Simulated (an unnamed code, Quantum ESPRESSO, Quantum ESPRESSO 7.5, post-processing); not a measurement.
## Thickness dependence of 1T-CaI2

Aim: screening, gap and ionisation potential of 1T-CaI2 against the number of layers.

Calculated with Quantum ESPRESSO 7.5; plane-wave DFT, vdW-DF-cx, GBRV ultrasoft pseudopotentials made under PBE (geometry by the unnamed code with PAW datasets; geometry under PBE and PBE-D3(BJ)).

Most raw output is cut from this account.

## (1) Starting point

The cell holds 3 atoms: 2 I and 1 Ca. Its edges and angles: a = 4.550 Å, b = 4.550 Å, c = 20.224 Å, α = 90.0°, β = 90.0°, γ = 120.0°. It derives from CaI2. Vacuum lies along c.

Structure file:

```cif
data_structure
_symmetry_space_group_name_H-M 'P 1'
_symmetry_Int_Tables_number 1
_cell_length_a 4.5500
_cell_length_b 4.5500
_cell_length_c 20.2236
_cell_angle_alpha 90.000
_cell_angle_beta 90.000
_cell_angle_gamma 120.000
_cell_volume 362.59
loop_
_atom_site_label
_atom_site_type_symbol
_atom_site_fract_x
_atom_site_fract_y
_atom_site_fract_z
_atom_site_occupancy
I1 I 0.66667 0.33333 0.42030 1
Ca2 Ca 0.00000 0.00000 0.50000 1
I3 I 0.33333 0.66667 0.57970 1
```

This sheet is a model structure: its symmetry is held, and its stability is not tested here.

## (2) Relaxation with the unnamed code, 1 layer

The geometry comes first, from a plane-wave PAW code, so that the later runs on this slab share one structure.

input.yaml

```yaml
crystal:
  lattice:
    - [4.55, 0.0, 0.0]
    - [-2.275, 3.9404155872, 0.0]
    - [0.0, 0.0, 20.2235946809]
  atoms:
    - { symbol: I, position: [0.6666666667, 0.3333333333, 0.420301145] }
    - { symbol: Ca, position: [0.0, 0.0, 0.5] }
    - { symbol: I, position: [0.3333333333, 0.6666666667, 0.579698855] }
kpoints:
  mp_grid: { grid: [6, 6, 1] }
hamiltonian:
  xc: pbe
scf:
  occupations: { method: fermi_dirac, width: 0.05 }
  convergence: { dr2_threshold: 1.0e-08 }
efield:
  axis: 3
  dipole_correction: true
  ramp_position: 0.97
  ramp_width: 0.04
relax:
  f_tol: 0.01
  cell: { fix: [c, alpha, beta] }
output:
  write_potential: true
  write_density: true
  volumetric_format: npy
```

Started as:

```sh
$ dft run input.yaml --threads 4 --pin off --max-ram 8192MiB --backend cpu --events-out ev --progress --plain --runs-dir out
```

The job ended after 6.7 s (4 threads of Arm Neoverse V1, shared host; peak memory 0.62 GiB; 25 s of CPU time).

Relaxation path:

```
step  energy less that of the first step (eV)  largest force component (eV/Å)  pressure (GPa)  volume (Å³)
   1                                   0.0000                          0.5388            0.62       362.59
   2                                  -0.0724                          0.1364           -0.15       360.79
   3                                  -0.0780                          0.0085           -0.01       361.54
  4*                                  -0.0779                          0.0085           -0.01       361.54
```

Relaxation steps marked * repeat the geometry before them on a plane-wave basis chosen anew for their cell, so energy and pressure can jump there.

```
cell as run  before  after  change
      a (Å)   4.550  4.543  -0.1 %
      b (Å)   4.550  4.543  -0.1 %
```

The atoms that moved most (Å, along periodic axes as changes of fractional coordinates times the final cell, across vacuum about the mean position):

```
atom     dx     dy      dz  length
  I3  0.000  0.000   0.154   0.154
  I1  0.000  0.000  -0.154   0.154
```

The relaxed structure:

```xyz
3
Lattice="4.5434 0.0000 0.0000 -2.2717 3.9347 0.0000 0.0000 0.0000 20.2236" Properties=species:S:1:pos:R:3
I     2.2717    1.3116    8.3463
Ca    0.0000    0.0000   10.1118
I     0.0000    2.6231   11.8773
```

Read from the output:

| Quantity | Value |
| --- | --- |
| free energy | -16847.6167 eV |
| Fermi energy | -1.217 eV |
| gap by band count | 3.921 eV |
| symmetry operations | 6 |
| dipole along the normal | -7.50e-6 e·Å |
| vacuum level at the upper face over a Fermi level inside the gap | 4.785 eV |
| vacuum level at the lower face over a Fermi level inside the gap | 4.785 eV |

## (3) Self-consistent run, 1 layer: no field

The zero-field run is the reference. tefield and dipfield are on already, so that all runs share k-points and boundary.

Level of this step: plane-wave DFT, vdW-DF-cx, GBRV ultrasoft pseudopotentials made under PBE (Quantum ESPRESSO 7.5). input_dft overrides the functional of the files.

n1.f0.in

```
&control
  prefix = 'n1.f0'
  outdir = './out'
  pseudo_dir = './pseudo'
  calculation = 'scf'
  tprnfor = .true.
  tefield = .true.
  dipfield = .true.
/
&system
  ibrav = 0
  nat = 3
  ntyp = 2
  ecutwfc = 40
  ecutrho = 200
  input_dft = 'vdw-df-cx'
  occupations = 'smearing'
  smearing = 'fd'
  degauss = 0.004
  edir = 3
  emaxpos = 0.97
  eopreg = 0.04
  eamp = 0.0
  nbnd = 16
/
&electrons
  conv_thr = 1e-09
  mixing_beta = 0.4
  electron_maxstep = 120
  mixing_mode = 'plain'
/
ATOMIC_SPECIES
  I   126.9045  i_pbe_v1.uspp.F.UPF
  Ca  40.0780  ca_pbe_v1.uspp.F.UPF
CELL_PARAMETERS angstrom
  4.54340452112159 0.00000000000000 0.00000000000000
  -2.27170226056080 3.93470373496037 0.00000000000000
  0.00000000000000 0.00000000000000 20.22359468090000
ATOMIC_POSITIONS crystal
  I   0.666666666667 0.333333333333 0.412700806829
  Ca  0.000000000000 0.000000000000 0.499999829996
  I   0.333333333333 0.666666666667 0.587299363175
K_POINTS automatic
  6 6 1 0 0 0
```

Started as:

```sh
$ OMP_NUM_THREADS=1 mpirun -n 4 pw.x -nk 2 -in n1.f0.in > n1.f0.out
```

Read from the output:

```
free energy                          : -2801.6144 eV
Fermi energy                         : -1.474 eV
dipole along the normal              : 0 e·Å
valence top, on the run's zero       : -3.703 eV
conduction bottom, on the run's zero : 0.2688 eV
gap by band count                    : 3.972 eV
```

The run needed 10 iterations to bring the estimated error under 1e-09 Ry; the largest force on any atom, held or free, is 0.11 eV/Å.

## (4) Potential by pp.x, 1 layer

The vacuum level is read from the electrostatic potential (plot_num = 11), averaged over planes.

n1.f0.pot.in

```
&inputpp
  prefix = 'n1.f0'
  outdir = './out'
  filplot = 'n1.f0.pot.dat'
  plot_num = 11
/
```

Started as:

```sh
$ OMP_NUM_THREADS=1 mpirun -n 4 pp.x -in n1.f0.pot.in > n1.f0.pot.out
```

Read from the output:

```
slope of the potential above                                          : 4.59e-5 eV/Å
upper vacuum line continued to the top atoms, over the valence top    : 6.834 eV
slope of the potential below                                          : -3.32e-5 eV/Å
lower vacuum line continued to the bottom atoms, over the valence top : 6.834 eV
vacuum level at the upper face over the valence top of the mesh       : 6.834 eV
vacuum level at the lower face over the valence top of the mesh       : 6.834 eV
```

Electrostatic potential energy of an electron, with the sawtooth; zero at the highest filled level of the SCF mesh. Table of potential energy, planar mean by z:

```
z (Å)  potential energy, planar mean (eV)
  0.0                                6.83
  0.5                                6.83
  1.0                                6.83
  1.5                                6.83
  2.0                                6.83
  2.5                                6.83
  3.0                                6.83
  3.5                                6.83
  4.0                                6.83
  4.5                                6.83
  5.0                                6.83
  5.5                                6.82
  6.0                                6.78
  6.5                                6.63
  7.0                                5.96
  7.5                                2.88
  8.0                               -4.82
  8.5                               -7.38
  9.0                               -2.24
  9.5                              -0.873
 10.0                               -5.30
 10.5                               -2.98
 11.0                              -0.299
 11.5                               -5.54
 12.0                               -7.17
 12.5                              -0.453
 13.0                                5.17
 13.5                                6.45
 14.0                                6.74
 14.5                                6.81
 15.0                                6.83
 15.5                                6.83
 16.0                                6.83
 16.5                                6.83
 17.0                                6.83
 17.5                                6.83
 18.0                                6.83
 18.5                                6.83
 19.0                                6.83
 19.5                                6.83
 20.0                                6.83
```

## (5) SCF with pw.x, 1 layer: field 0.1 V/Å

eamp is the field in Hartree atomic units (1 a.u. = 51.42 V/Å). With dipfield on, it is the field in the vacuum beside an isolated sheet. The run starts from the density of the one before.

n1.f1.in is the input of step 3 with these lines changed:

```diff
@@ -1,3 +1,3 @@
 &control
-  prefix = 'n1.f0'
+  prefix = 'n1.f1'
   outdir = './out'
@@ -22,3 +22,3 @@
   eopreg = 0.04
-  eamp = 0.0
+  eamp = 0.00194469
   nbnd = 16
@@ -30,2 +30,3 @@
   mixing_mode = 'plain'
+  startingpot = 'file'
 /
```

Started as:

```sh
$ cp -r out/n1.f0.save out/n1.f1.save
$ OMP_NUM_THREADS=1 mpirun -n 4 pw.x -nk 2 -in n1.f1.in > n1.f1.out
```

Numbers from this step:

- free energy: -2801.6169 eV
- Fermi energy: -1.459 eV
- dipole along the normal: 0.05024 e·Å
- valence top, on the run's zero: -3.687 eV
- conduction bottom, on the run's zero: 0.2834 eV
- gap by band count: 3.970 eV

## (6) Electrostatic potential, 1 layer

n1.f1.pot.in

```
&inputpp
  prefix = 'n1.f1'
  outdir = './out'
  filplot = 'n1.f1.pot.dat'
  plot_num = 11
/
```

Started as:

```sh
$ OMP_NUM_THREADS=1 mpirun -n 4 pp.x -in n1.f1.pot.in > n1.f1.pot.out
```

Read from the output:

```
slope of the potential above                                          : 0.1000 eV/Å
upper vacuum line continued to the top atoms, over the valence top    : 6.755 eV
slope of the potential below                                          : 0.09996 eV/Å
lower vacuum line continued to the bottom atoms, over the valence top : 6.911 eV
```

The slope in the vacuum is 0.100 eV/Å for an applied 0.10 V/Å, as it should be.

## (7) Bands along a path, 1 layer: no field

A bands run reads the converged density and follows the path given under K_POINTS.

n1.f0.bands.in is the input of step 5 with these lines changed:

```diff
@@ -1,7 +1,6 @@
 &control
-  prefix = 'n1.f1'
+  prefix = 'n1.f0.bands'
   outdir = './out'
   pseudo_dir = './pseudo'
-  calculation = 'scf'
-  tprnfor = .true.
+  calculation = 'bands'
   tefield = .true.
@@ -22,3 +21,3 @@
   eopreg = 0.04
-  eamp = 0.00194469
+  eamp = 0.0
   nbnd = 16
@@ -26,7 +25,6 @@
 &electrons
-  conv_thr = 1e-09
+  conv_thr = 1e-07
   mixing_beta = 0.4
   electron_maxstep = 120
-  mixing_mode = 'plain'
-  startingpot = 'file'
+  mixing_mode = 'local-TF'
 /
@@ -43,3 +41,7 @@
   I   0.333333333333 0.666666666667 0.587299363175
-K_POINTS automatic
-  6 6 1 0 0 0
+K_POINTS crystal_b
+4
+  0.0000000000 0.0000000000 0.0000000000 12
+  0.5000000000 0.0000000000 0.0000000000 12
+  0.3333333333 0.3333333333 0.0000000000 12
+  0.0000000000 0.0000000000 0.0000000000 1
```

Started as:

```sh
$ cp -r out/n1.f0.save out/n1.f0.bands.save
$ cp out/n1.f0.xml out/n1.f0.bands.xml
$ OMP_NUM_THREADS=1 mpirun -n 4 pw.x -nk 4 -in n1.f0.bands.in > n1.f0.bands.out
```

Read from the output:

* dipole along the normal: 0 e·Å
* valence top, on the run's zero: -3.703 eV
* conduction bottom, on the run's zero: 0.2689 eV
* gap by band count: 3.972 eV

Band numbers count within the set of bands kept for display. The electronic bands at the labelled points (eV, zero at the highest filled level of the SCF mesh; v1 is the highest filled band, c1 the lowest empty one):

```
  point     v4     v3     v2     v1    c1    c2    c3    c4
      Γ  -0.63  -0.30   0.00   0.00  4.53  4.69  4.69  4.89
halfway  -0.87  -0.67  -0.30  -0.22  4.27  5.16  5.17  5.34
      M  -0.69  -0.64  -0.64  -0.62  3.97  5.45  5.60  5.99
halfway  -1.04  -0.79  -0.68  -0.59  4.38  5.36  5.40  5.88
      K  -1.51  -0.97  -0.63  -0.63  4.96  5.15  5.15  5.97
halfway  -0.96  -0.77  -0.44  -0.25  4.59  4.72  5.44  5.52
      Γ  -0.63  -0.30   0.00   0.00  4.53  4.69  4.69  4.89
```

Along this path the valence top lies at Γ and the conduction bottom at M.

## (8) Polarisability from the dipole between 0 and 0.1 V/A, 1 layer

Numbers from this step:

| Quantity | Value |
| --- | --- |
| change of slope in the vacuum | 0.09999 eV/Å |
| polarisability a cell | 7.235 Å³ |
| sheet polarisability 4πα/A | 5.085 Å |

Change of the potential energy, second field less first against z:

```
z (Å)  change of the potential energy, second field less first (eV)
  0.0                                                        -0.378
  0.5                                                        -0.706
  1.0                                                        -0.656
  1.5                                                        -0.606
  2.0                                                        -0.556
  2.5                                                        -0.506
  3.0                                                        -0.456
  3.5                                                        -0.406
  4.0                                                        -0.356
  4.5                                                        -0.306
  5.0                                                        -0.257
  5.5                                                        -0.207
  6.0                                                        -0.159
  6.5                                                        -0.115
  7.0                                                       -0.0774
  7.5                                                       -0.0529
  8.0                                                       -0.0403
  8.5                                                       -0.0334
  9.0                                                       -0.0276
  9.5                                                       -0.0185
 10.0                                                      -0.00367
 10.5                                                        0.0124
 11.0                                                        0.0242
 11.5                                                        0.0308
 12.0                                                        0.0367
 12.5                                                        0.0464
 13.0                                                        0.0650
 13.5                                                        0.0974
 14.0                                                         0.140
 14.5                                                         0.187
 15.0                                                         0.236
 15.5                                                         0.285
 16.0                                                         0.335
 16.5                                                         0.385
 17.0                                                         0.435
 17.5                                                         0.485
 18.0                                                         0.535
 18.5                                                         0.585
 19.0                                                         0.635
 19.5                                                         0.685
 20.0                                                        0.0183
```

## (9) Relaxation with the unnamed code, 2 layers

Level of this step: plane-wave DFT, PBE-D3(BJ), unnamed-code PAW (unnamed code).

System of this step: 1T-CaI2, 2 layers, AA stacking. The cell holds 6 atoms: 4 I and 2 Ca. Cell: a = 4.550 Å, b = 4.550 Å, c = 26.747 Å, α = 90.0°, β = 90.0°, γ = 120.0°. It derives from CaI2. Vacuum lies along c.

input.yaml, the sections that differ from step 2:

```yaml
crystal:
  lattice:
    - [4.55, 0.0, 0.0]
    - [-2.275, 3.9404155872, 0.0]
    - [0.0, 0.0, 26.7471893618]
  atoms:
    - { symbol: I, position: [0.6666666667, 0.3333333333, 0.3177903998] }
    - { symbol: Ca, position: [0.0, 0.0, 0.3780508376] }
    - { symbol: I, position: [0.3333333333, 0.6666666667, 0.4383112753] }
    - { symbol: I, position: [0.6666666667, 0.3333333333, 0.5616887247] }
    - { symbol: Ca, position: [0.0, 0.0, 0.6219491624] }
    - { symbol: I, position: [0.3333333333, 0.6666666667, 0.6822096002] }
hamiltonian:
  xc: pbe
  dispersion: d3bj
# kpoints, scf, efield, relax, output: as in step 2
```

Started as:

```sh
$ dft run input.yaml --threads 4 --pin off --max-ram 8192MiB --backend cpu --events-out ev --progress --plain --runs-dir out
```

Run time: 24 s. Hardware: 4 threads; peak memory 0.86 GiB; 95 s of CPU time.

The steps of the relaxation:

```
step  energy less that of the first step (eV)  largest force component (eV/Å)  pressure (GPa)  volume (Å³)
   1                                   0.0000                          0.4537            0.52       479.55
   2                                  -0.0852                          0.3140           -0.24       468.27
   3                                  -0.1321                          0.0357           -0.09       464.29
   4                                  -0.1364                          0.0107           -0.06       460.83
   5                                  -0.1381                          0.0046           -0.01       456.47
  6*                                  -0.1372                          0.0046           -0.01       456.47
```

Relaxation steps marked * repeat the geometry before them on a plane-wave basis chosen anew for their cell, so energy and pressure can jump there.

Forces are held to the 6 operations that the run works with; a distortion that breaks them can't arise in this run.

```
cell as run  before  after  change
      a (Å)   4.550  4.439  -2.4 %
      b (Å)   4.550  4.439  -2.4 %
```

The atoms that moved most (Å, along periodic axes as changes of fractional coordinates times the final cell, across vacuum about the mean position):

```
atom     dx     dy      dz  length
  I1  0.000  0.000  -0.383   0.383
  I6  0.000  0.000   0.383   0.383
 Ca5  0.000  0.000   0.205   0.205
 Ca2  0.000  0.000  -0.205   0.205
  I3  0.000  0.000  -0.035   0.035
  I4  0.000  0.000   0.035   0.035
```

The relaxed structure:

```xyz
6
Lattice="4.4392 0.0000 0.0000 -2.2196 3.8444 0.0000 0.0000 0.0000 26.7472" Properties=species:S:1:pos:R:3
I     2.2196    1.2815    8.1174
Ca    0.0000    0.0000    9.9064
I     0.0000    2.5629   11.6887
I     2.2196    1.2815   15.0585
Ca    0.0000    0.0000   16.8407
I     0.0000    2.5629   18.6298
```

Read from the output:

```
free energy                                                      : -33696.6923 eV
Fermi energy                                                     : 0.8604 eV
gap by band count                                                : 3.710 eV
dipole along the normal                                          : -1.26e-5 e·Å
vacuum level at the upper face over a Fermi level inside the gap : 4.766 eV
vacuum level at the lower face over a Fermi level inside the gap : 4.765 eV
```

## (10) SCF with pw.x, 2 layers: no field

Level of this step: plane-wave DFT, vdW-DF-cx, GBRV ultrasoft pseudopotentials made under PBE (Quantum ESPRESSO 7.5). input_dft overrides the functional of the files.

n2.f0.in

```
&control
  prefix = 'n2.f0'
  outdir = './out'
  pseudo_dir = './pseudo'
  calculation = 'scf'
  tprnfor = .true.
  tefield = .true.
  dipfield = .true.
/
&system
  ibrav = 0
  nat = 6
  ntyp = 2
  ecutwfc = 40
  ecutrho = 200
  input_dft = 'vdw-df-cx'
  occupations = 'smearing'
  smearing = 'fd'
  degauss = 0.004
  edir = 3
  emaxpos = 0.97
  eopreg = 0.04
  eamp = 0.0
  nbnd = 28
/
&electrons
  conv_thr = 1e-09
  mixing_beta = 0.4
  electron_maxstep = 120
  mixing_mode = 'plain'
/
ATOMIC_SPECIES
  I   126.9045  i_pbe_v1.uspp.F.UPF
  Ca  40.0780  ca_pbe_v1.uspp.F.UPF
CELL_PARAMETERS angstrom
  4.43915592454610 -0.00000000000000 -0.00000000000000
  -2.21957796227305 3.84442180201712 -0.00000000000000
  -0.00000000000000 -0.00000000000000 26.74718936180000
ATOMIC_POSITIONS crystal
  I   0.666666666667 0.333333333333 0.303486505328
  Ca  -0.000000000000 -0.000000000000 0.370373411928
  I   0.333333333333 0.666666666667 0.437006436059
  I   0.666666666667 0.333333333333 0.562993552239
  Ca  -0.000000000000 0.000000000000 0.629626617205
  I   0.333333333333 0.666666666667 0.696513477240
K_POINTS automatic
  6 6 1 0 0 0
```

Started as:

```sh
$ OMP_NUM_THREADS=1 mpirun -n 4 pw.x -nk 2 -in n2.f0.in > n2.f0.out
```

Numbers from this step:

| Item | Value |
| --- | --- |
| free energy | -5603.4559 eV |
| Fermi energy | -0.0728 eV |
| dipole along the normal | 0 e·Å |
| valence top, on the run's zero | -1.796 eV |
| conduction bottom, on the run's zero | 1.948 eV |
| gap by band count | 3.744 eV |

## (11) Potential by pp.x, 2 layers

n2.f0.pot.in

```
&inputpp
  prefix = 'n2.f0'
  outdir = './out'
  filplot = 'n2.f0.pot.dat'
  plot_num = 11
/
```

Started as:

```sh
$ OMP_NUM_THREADS=1 mpirun -n 4 pp.x -in n2.f0.pot.in > n2.f0.pot.out
```

Read from the output:

- slope of the potential above: 6.17e-5 eV/Å
- upper vacuum line continued to the top atoms, over the valence top: 6.723 eV
- slope of the potential below: -4.10e-5 eV/Å
- lower vacuum line continued to the bottom atoms, over the valence top: 6.723 eV
- vacuum level at the upper face over the valence top of the mesh: 6.724 eV
- vacuum level at the lower face over the valence top of the mesh: 6.724 eV

[end of part 1 of 2]

[Logs are printed without paths, hosts, clocks, repeated set-up lines and the standing remarks that a program may print on its own settings, such as how far it seeks lower states.]

[Hosts, paths, dates, database ids (printed as entryN), source tags and the programs' standing remarks are cut or masked in the printed files.]

[Maps of the electrostatic potential energy from the unnamed code leave out the sawtooth potential of an applied field or a dipole correction, so their vacuum need not be flat; planar profiles and work functions include it.]
